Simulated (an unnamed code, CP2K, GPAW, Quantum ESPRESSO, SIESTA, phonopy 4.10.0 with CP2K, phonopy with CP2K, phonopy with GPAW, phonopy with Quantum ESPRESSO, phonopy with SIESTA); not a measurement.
# VSi3 (Pm-3m): zone-centre modes from displaced atoms, part 2 of 2

Wanted: relaxed cell and Γ modes of VSi3 (Pm-3m), from more than one program.

Quantum ESPRESSO 7.5; DFT PBE, scalar-relativistic, plane waves, JTH PAW pseudopotentials (first level; the others are named where they enter).

So far, highest optical zone-centre mode (no LO-TO term) (cm⁻¹): 277 in steps 5, 8 and 11.

The structure was built from a prototype and need not be the compound's stable phase.

### Step 13. Displaced cells, CP2K PBE DZVP-MOLOPT-SR-GTH

Gaussian orbitals (DZVP-MOLOPT-SR-GTH) carry the states and a plane-wave grid the density; both limit the forces.

This step: DFT PBE, Gaussian and plane waves, DZVP-MOLOPT-SR-GTH basis, GTH pseudopotentials (CP2K 2026.2).

Input file forces.py:

```python
import os
import numpy as np
from ase.io import read, write
from ase.units import Rydberg
from ase.calculators.cp2k import CP2K
from glob import glob

INP = '''&FORCE_EVAL
 &DFT
  &XC
   &XC_FUNCTIONAL PBE
   &END
  &END
  &MGRID
   REL_CUTOFF 60
  &END
  &QS
   EPS_DEFAULT 1E-12
  &END
  &KPOINTS
   SCHEME MONKHORST-PACK 12 12 12
   GAMMA_CENTERED T
  &END
  &SCF
   EPS_SCF 2E-8
   SCF_GUESS ATOMIC
   ADDED_MOS 8
   &DIAGONALIZATION
   &END
   &MIXING
    METHOD BROYDEN_MIXING
    ALPHA 0.2
    NBUFFER 10
   &END
   &SMEAR
    METHOD FERMI_DIRAC
    ELECTRONIC_TEMPERATURE 1160
   &END
  &END
 &END
&END'''

def calculator(label):
    return CP2K(command='mpirun -n 4 cp2k.psmp -s', label=label, xc=None, basis_set='DZVP-MOLOPT-SR-GTH', basis_set_file='BASIS_MOLOPT',
                potential_file='GTH_POTENTIALS', pseudo_potential='GTH-PBE', cutoff=800 * Rydberg, max_scf=200,
                stress_tensor=False, print_level='MEDIUM', inp=INP)

forces = []
for name in sorted(glob('POSCAR-*')):
    atoms = read(name, format='vasp')
    atoms.calc = calculator(name.replace('POSCAR', 'disp'))
    forces.append(atoms.get_forces())
    print(name, 'energy', round(atoms.get_potential_energy(), 6), 'eV  largest force', round(float(abs(forces[-1]).max()), 5), 'eV/A', flush=True)
    atoms.calc.close()
np.save('forces.npy', np.array(forces))
```

Input file POSCAR:

```
V  Si
 1.0000000000000000
     3.7640878999999985    0.0000000000000000    0.0000000000000000
     0.0000000000000000    3.7640878999999985    0.0000000000000000
     0.0000000000000000    0.0000000000000000    3.7640878999999985
 V   Si 
   1   3
Direct
  0.0000000000000000  0.0000000000000000  0.0000000000000000
  0.0000000000000000  0.5000000000000000  0.5000000000000000
  0.5000000000000000  0.0000000000000000  0.5000000000000000
  0.5000000000000000  0.5000000000000000  0.0000000000000000
```

Input file displace.py:

```python
import phonopy
from phonopy.interface.calculator import read_crystal_structure, write_supercells_with_displacements

cell, info = read_crystal_structure('POSCAR', interface_mode='vasp')
ph = phonopy.Phonopy(cell, supercell_matrix=[1, 1, 1], primitive_matrix='P')
ph.generate_displacements(distance=0.01)
write_supercells_with_displacements('vasp', ph.supercell, ph.supercells_with_displacements)
ph.save('phonopy_disp.yaml')
print(len(ph.supercells_with_displacements), 'displaced supercells of', len(ph.supercell), 'atoms')
```

Command:

```bash
$ python displace.py
$ python forces.py
```

Hardware: 4 MPI ranks of Arm Neoverse V2, shared host.

Numbers from this step:

```yaml
net_force_left_over_by_displaced_cell: 2.90e-4, 0 eV/Å
```

The largest force components lie between 0.024 and 0.030 eV/Å.

### Step 14. Force constants by phonopy, CP2K PBE DZVP-MOLOPT-SR-GTH

Input file phonons.py:

```python
import numpy as np
import phonopy

ph = phonopy.load('phonopy_disp.yaml', produce_fc=False, is_nac=False)
f = np.load('forces.npy')
ph.forces = f - f.mean(axis=1, keepdims=True)
ph.produce_force_constants()
ph.symmetrize_force_constants()
ph.run_qpoints([[0, 0, 0]])
print('THz', np.round(ph.qpoints.frequencies[0], 3))
ph.set_irreps([0, 0, 0], degeneracy_tolerance=0.05)
ph.show_irreps()
```

Command:

```bash
$ python phonons.py
```

Numbers from this step:

```yaml
highest_optical_zone_centre_mode_no_lo_to_term: 275.3 cm⁻¹
lowest_optical_zone_centre_mode: -66.71 cm⁻¹
```

No LO-TO term; unit eigenvectors of the mass-weighted matrix. The modes at Γ (shares of kinetic energy by element, %) (negative means imaginary):

```
mode  frequency (cm⁻¹)  symmetry  V %  Si %
   1             -66.7       T1u   49    51
   2             -66.7       T1u   49    51
   3             -66.7       T1u   49    51
   4               0.0       T1u   38    62
   5               0.0       T1u   38    62
   6               0.0       T1u   38    62
   7             204.4       T2u    0   100
   8             204.4       T2u    0   100
   9             204.4       T2u    0   100
  10             275.3       T1u   13    87
  11             275.3       T1u   13    87
  12             275.3       T1u   13    87
```

The highest optical mode goes from 276.6 cm⁻¹ in the first level to 275.3 cm⁻¹ in the same cell.

### Step 15. The two compared: Quantum ESPRESSO PBE JTH PAW 40 (own cell) and CP2K PBE DZVP-MOLOPT-SR-GTH 800

Numbers from this step:

```
root-mean-square difference : 18.08 cm⁻¹
largest difference          : 30 cm⁻¹
```

Optical modes, paired by symmetry label. Frequencies side by side, by row:

```
q (reciprocal lattice)  mode  Quantum ESPRESSO PBE JTH PAW 40 (own cell) (cm⁻¹)  CP2K PBE DZVP-MOLOPT-SR-GTH 800 (cm⁻¹)
                 0 0 0     1                                             -36.71                                  -66.71
                 0 0 0     2                                             -36.71                                  -66.71
                 0 0 0     3                                             -36.71                                  -66.71
                 0 0 0     7                                              213.3                                   204.4
                 0 0 0     8                                              213.3                                   204.4
                 0 0 0     9                                              213.3                                   204.4
                 0 0 0    10                                              276.6                                   275.3
                 0 0 0    11                                              276.6                                   275.3
                 0 0 0    12                                              276.6                                   275.3
```

The largest difference on the solved modes is 30.0 cm⁻¹, 11 % of the first level's highest frequency, on a mode that goes from 37i to 67i cm⁻¹.

### Step 16. The ladder

Results are set side by side.

Optical modes at the zone centre, no LO-TO term. Levels:

```
                                     level  volume (Å³/atom)  highest (cm⁻¹)  median (cm⁻¹)  lowest optical (cm⁻¹)  imaginary modes
Quantum ESPRESSO PBE JTH PAW 40 (own cell)             13.33           276.6          213.3                  -36.7                3
                   GPAW PBE 600 (own cell)             13.38           276.6          210.2                  -39.5                3
                            SIESTA PBE DZP             13.33           276.5          203.9                  -59.1                3
           CP2K PBE DZVP-MOLOPT-SR-GTH 800             13.33           275.3          204.4                  -66.7                3
```

The highest mode spans 275.3 to 276.6 cm⁻¹ over the rows.

### Step 17. What came out

| Item | Value |
| --- | --- |
| space group after relaxation | Pm-3m |
| highest and lowest optical mode, Quantum ESPRESSO PBE JTH PAW 40 (own cell) | 277 and -37 cm⁻¹ |
| highest and lowest optical mode, GPAW PBE 600 (own cell) | 277 and -40 cm⁻¹ |
| highest and lowest optical mode, SIESTA PBE DZP | 276 and -59 cm⁻¹ |
| highest and lowest optical mode, CP2K PBE DZVP-MOLOPT-SR-GTH 800 | 275 and -67 cm⁻¹ |
| highest optical zone-centre mode (no LO-TO term) (first level) | 276.6 cm⁻¹ |

With Quantum ESPRESSO PBE the optical modes of VSi3 at the zone centre run from 37i to 277 cm⁻¹, so the structure is a saddle point at this level. In the first level's cell, SIESTA PBE DZP misses Quantum ESPRESSO PBE JTH PAW 40 by 5.1 %, and CP2K PBE DZVP-MOLOPT-SR-GTH 800, the farthest, misses it by 6.5 % of its highest frequency (root mean square). Each in its own relaxed cell, GPAW PBE 600 misses Quantum ESPRESSO PBE JTH PAW 40 by 0.87 % of its highest frequency (root mean square). Of the further levels SIESTA PBE DZP and CP2K PBE DZVP-MOLOPT-SR-GTH 800 stand closest, 1.6 % apart by the same measure, nearer to each other than either is to the first. Imaginary modes count as negative numbers here; near zero a small change of the force constants moves a frequency far, so these shares overstate differences in soft modes and another measure could rank the levels otherwise. Every level has imaginary modes at the zone centre, so this structure is a saddle point. These are harmonic frequencies at zero temperature: anharmonic shifts and linewidths and thermal expansion are left out. In a metal the frequencies hang on the k mesh and the smearing, most of all near Kohn anomalies. The runs are without spin polarisation, although the cell has an odd electron count or an open d or f shell, so a magnetic state was not tested. The structure is a hypothetical one, built on a prototype. The electrons are smeared by 0.0999611 and 0.1 eV in the forces, which acts like an electron temperature; in a metal or semimetal, modes can move by several per cent with it and with the k mesh.

[Host names and launcher messages were left out of these logs when they were recorded.]

[Logs are printed without paths, hosts, clocks, repeated set-up lines and the standing remarks that a program may print on its own settings, such as how far it seeks lower states.]

[Hosts, paths, dates, database ids (printed as entryN), source tags and the programs' standing remarks are cut or masked in the printed files.]
